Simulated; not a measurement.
Below: the electronic bands of (5,0) C nanotube.

Method: DFT PBE, plane waves, PAW; relaxation at a fixed period. Run with stretch 1.04, cutoff 420 eV, 1×1×14 k-mesh, Fermi-Dirac occupations, smearing width 0.05 eV, PAW set soft 2. Values taken over the cell's volume include its vacuum. The program's warnings: stress SCF threshold loose.

The electronic bands at the labelled points (eV, zero at the Fermi level):

| point | band 37 | band 38 | band 39 | band 40 | band 41 | band 42 | band 43 | band 44 |
| --- | --- | --- | --- | --- | --- | --- | --- | --- |
| Γ | -1.05 | -1.04 | -1.02 | 0.11 | 0.12 | 0.48 | 0.50 | 1.81 |
| halfway | -2.46 | -2.46 | -0.54 | -0.54 | 0.58 | 2.03 | 2.04 | 2.26 |
| Z | -1.65 | -1.65 | -1.65 | -1.65 | 2.39 | 2.39 | 3.27 | 3.27 |

Read off the main features.

An even count of 80 valence electrons could fill 40 bands, but bands overlap in energy here, so the system is a metal. Of the bands kept, 2 cross the Fermi level on this path.

Measured cost: 38 s on 4 threads of Arm Neoverse V1, shared host (relaxation of atoms and bands, PBE, C, 20 atoms, k-mesh 1×1×14, cutoff 420 eV).

[Hosts, paths, dates, database ids (printed as entryN), source tags and the programs' standing remarks are cut or masked in the printed files.]
